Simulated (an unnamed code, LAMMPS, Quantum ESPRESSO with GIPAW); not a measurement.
# What 17O and 27Al NMR sees in a model aluminosilicate glass

The model is an aluminosilicate glass of 45 atoms, Si5Al8Sr5O27, relaxed by DFT.

| atom | surroundings | further | mean bond (Å) | bridge angle (°) |
| --- | --- | --- | --- | --- |
| Al6 | Al[5] | next 4 Al, 3 Si (an anion bridges three) (a shared edge) | 1.883 | 151 |
| Al7 | Al[4] | next 4 Al, 1 Si (an anion bridges three) | 1.801 | 124 |
| Al8 | Al[5] | next 5 Al, 2 Si (an anion bridges three) (a shared edge) | 1.874 | 155 |
| Al9 | Al[4] | next 4 Al, 1 Si (an anion bridges three) | 1.777 | 163 |
| Al10 | Al[4] | next 3 Al, 1 Si (an anion bridges three) | 1.775 | 134 |
| Al11 | Al[4] | next 3 Al, 2 Si (an anion bridges three) | 1.794 | 119 |
| Al12 | Al[4] | next 1 Al, 3 Si (an anion bridges three) | 1.815 | 154 |
| Al13 | Al[4] | next 4 Si | 1.779 | 128 |
| O19 | bridging Al-O-Si | near 1 Sr | 1.693 | 137 |
| O20 | non-bridging Si-O | near 2 Sr | 1.610 | - |
| O21 | bridging Al-O-Si | - | 1.687 | 176 |
| O22 | bridging Al-O-Al | near 1 Sr | 1.771 | 125 |
| O23 | bridging Al-O-Si | near 2 Sr | 1.727 | 125 |
| O24 | O on 3 (AlSiSi) | - | 1.827 | - |
| O25 | bridging Al-O-Si | near 1 Sr | 1.699 | 137 |
| O26 | bridging Al-O-Si | - | 1.693 | 129 |
| O27 | O on 3 (AlAlAl) | near 1 Sr | 1.935 | - |
| O28 | bridging Al-O-Al | near 2 Sr | 1.790 | 168 |
| O29 | non-bridging Al-O | near 2 Sr | 1.702 | - |
| O30 | bridging Al-O-Si | near 2 Sr | 1.713 | 163 |
| O31 | O on 3 (AlAlSi) | - | 1.817 | - |
| O32 | bridging Al-O-Si | near 1 Sr | 1.707 | 126 |
| O33 | bridging Si-O-Si | - | 1.627 | 145 |
| O34 | O on 3 (AlAlAl) | - | 1.808 | - |
| O35 | bridging Al-O-Si | near 2 Sr | 1.762 | 107 |
| O36 | bridging Al-O-Si | near 1 Sr | 1.724 | 115 |
| O37 | bridging Al-O-Si | near 2 Sr | 1.738 | 144 |
| O38 | non-bridging Al-O | near 3 Sr | 1.727 | - |
| O39 | bridging Al-O-Si | near 1 Sr | 1.719 | 143 |
| O40 | bridging Al-O-Si | near 1 Sr | 1.698 | 141 |
| O41 | non-bridging Si-O | near 3 Sr | 1.662 | - |
| O42 | bridging Al-O-Al | near 2 Sr | 1.786 | 111 |
| O43 | bridging Al-O-Si | near 1 Sr | 1.710 | 142 |
| O44 | O on 3 (AlAlAl) | near 1 Sr | 1.855 | - |
| O45 | non-bridging Al-O | near 4 Sr | 1.754 | - |

**Question.** What NMR parameters does DFT with PBE give for these sites (GIPAW shieldings, PAW field gradients)?

Reference lines, from the same functional and files: 27Al: δ = (560.1 − σ) / 0.902, zero at aqueous Al3+, fitted to 7 measured sites in Al2O3, Al2PO4(OH)3, Al2SiO5, AlOOH, AlPO4 and Na2Al2B2O7, with a scatter of 4.0 ppm (standard error over the points kept). Those crystals were relaxed in atoms and cell by the unnamed code on the PAW set used for this model (soft_1). The σ that goes into the line is σ_iso plus the shape term of a spherical sample, 8.2 ppm here. Of the shifts, some of 27Al (fitted from 12.6 to 70.3 ppm) lie beyond the fitted range, where the error can exceed the scatter.

σ_iso holds no macroscopic shape term. C_Q is for 17O and 27Al.

| atom | σ_iso (ppm) | span (ppm) | δ_iso (ppm) | C_Q (MHz) | η_Q |
| --- | --- | --- | --- | --- | --- |
| Al6 | 519.0 | 62.0 | 36.4 | -3.03 | 0.61 |
| Al7 | 489.7 | 19.4 | 68.9 | 7.32 | 0.13 |
| Al8 | 516.6 | 76.0 | 39.1 | -5.22 | 0.28 |
| Al9 | 485.5 | 70.3 | 73.5 | -8.42 | 0.57 |
| Al10 | 470.5 | 48.0 | 90.2 | -7.85 | 0.50 |
| Al11 | 483.7 | 72.0 | 75.6 | 10.13 | 0.43 |
| Al12 | 492.3 | 125.3 | 66.0 | 19.43 | 0.65 |
| Al13 | 493.8 | 40.4 | 64.4 | 5.68 | 0.87 |
| O19 | 193.3 | - | - | -4.23 | 0.14 |
| O20 | 111.4 | - | - | -3.62 | 0.39 |
| O21 | 167.0 | - | - | -4.87 | 0.18 |
| O22 | 142.7 | - | - | -2.69 | 0.15 |
| O23 | 182.5 | - | - | -4.10 | 0.47 |
| O24 | 163.3 | - | - | 5.70 | 0.70 |
| O25 | 182.6 | - | - | -3.92 | 0.64 |
| O26 | 198.4 | - | - | -4.13 | 0.58 |
| O27 | 140.2 | - | - | -2.70 | 0.78 |
| O28 | 181.1 | - | - | -3.53 | 0.26 |
| O29 | 36.5 | - | - | -1.62 | 0.51 |
| O30 | 195.1 | - | - | -4.61 | 0.32 |
| O31 | 164.9 | - | - | 4.33 | 0.90 |
| O32 | 182.7 | - | - | -4.03 | 0.38 |
| O33 | 181.2 | - | - | -5.83 | 0.21 |
| O34 | 181.2 | - | - | 4.15 | 0.20 |
| O35 | 157.7 | - | - | -3.61 | 0.73 |
| O36 | 191.3 | - | - | -3.48 | 0.53 |
| O37 | 169.8 | - | - | -4.28 | 0.55 |
| O38 | 48.8 | - | - | -1.94 | 0.66 |
| O39 | 158.2 | - | - | -4.17 | 0.64 |
| O40 | 149.6 | - | - | -4.42 | 0.63 |
| O41 | 86.1 | - | - | -3.07 | 0.19 |
| O42 | 181.7 | - | - | 2.20 | 0.23 |
| O43 | 164.0 | - | - | -4.09 | 0.22 |
| O44 | 181.7 | - | - | 3.15 | 0.38 |
| O45 | 60.0 | - | - | 2.11 | 0.64 |

Non-bridging oxygens have smaller couplings than bridging ones (mean P_Q 2.6 against 4.1 MHz), as their bonds to the modifiers are more ionic. Al-O-Si bridges have a mean P_Q of 4.3 MHz and Si-O-Si bridges 5.9 MHz, the drop that parts them in ¹⁷O MQMAS. Higher coordination shields Al: the mean shift drops by 35 ppm for each further neighbour. The shares of structural units belong to this one small cell, cooled at 50 K/ps, and are not those of a real glass; strain and the lack of motion tend to raise C_Q of tetrahedral and modifier sites. Non-bridging oxygen on aluminium is rare in real glasses unless modifiers are in large excess, and a fast quench makes more of it. In tests on four oxide crystals this set-up gave field gradients 4 to 9 % above those of a second PAW code at oxygen, and 6 % below at Al in corundum. Semilocal functionals place the empty d states of Sr too low, which deshields neighbouring O and F too much. The response used a single k-point, (¼, ¼, ¼). In tests on three oxide cells of about 25 atoms that left errors of 1 to 3.5 ppm on Si and Al, under 1 ppm on B, Li and H and 5 to 12 ppm on O (r.m.s., against a shifted 2×2×2 mesh); other nuclei were not tested. Spans missed by up to 10 ppm on Si and Al and by tens of ppm on O, so none are given for anions.

Wall times in the study that this comes from, which may hold more runs than are used here (PBE, Sr5Al8Si5O27, 45 atoms), on shared hosts:

| program | run | k-mesh | cutoff | hardware | wall time |
| --- | --- | --- | --- | --- | --- |
| unnamed code | SCF and fields at the nuclei | 2×2×2 | 420 eV | 4 threads of Arm Neoverse V1 | 34 s |

Each time is that of one step. Some steps read the files of earlier runs, which need not all be listed here.

[Hosts, paths, dates, database ids (printed as entryN), source tags and the programs' standing remarks are cut or masked in the printed files.]

[Where a shifted k mesh is named, it is that of the shielding runs; field gradients and relaxations by the unnamed code can have run on the unshifted mesh.]

[This study's Quantum ESPRESSO runs used a patched development version (8.0dev).]
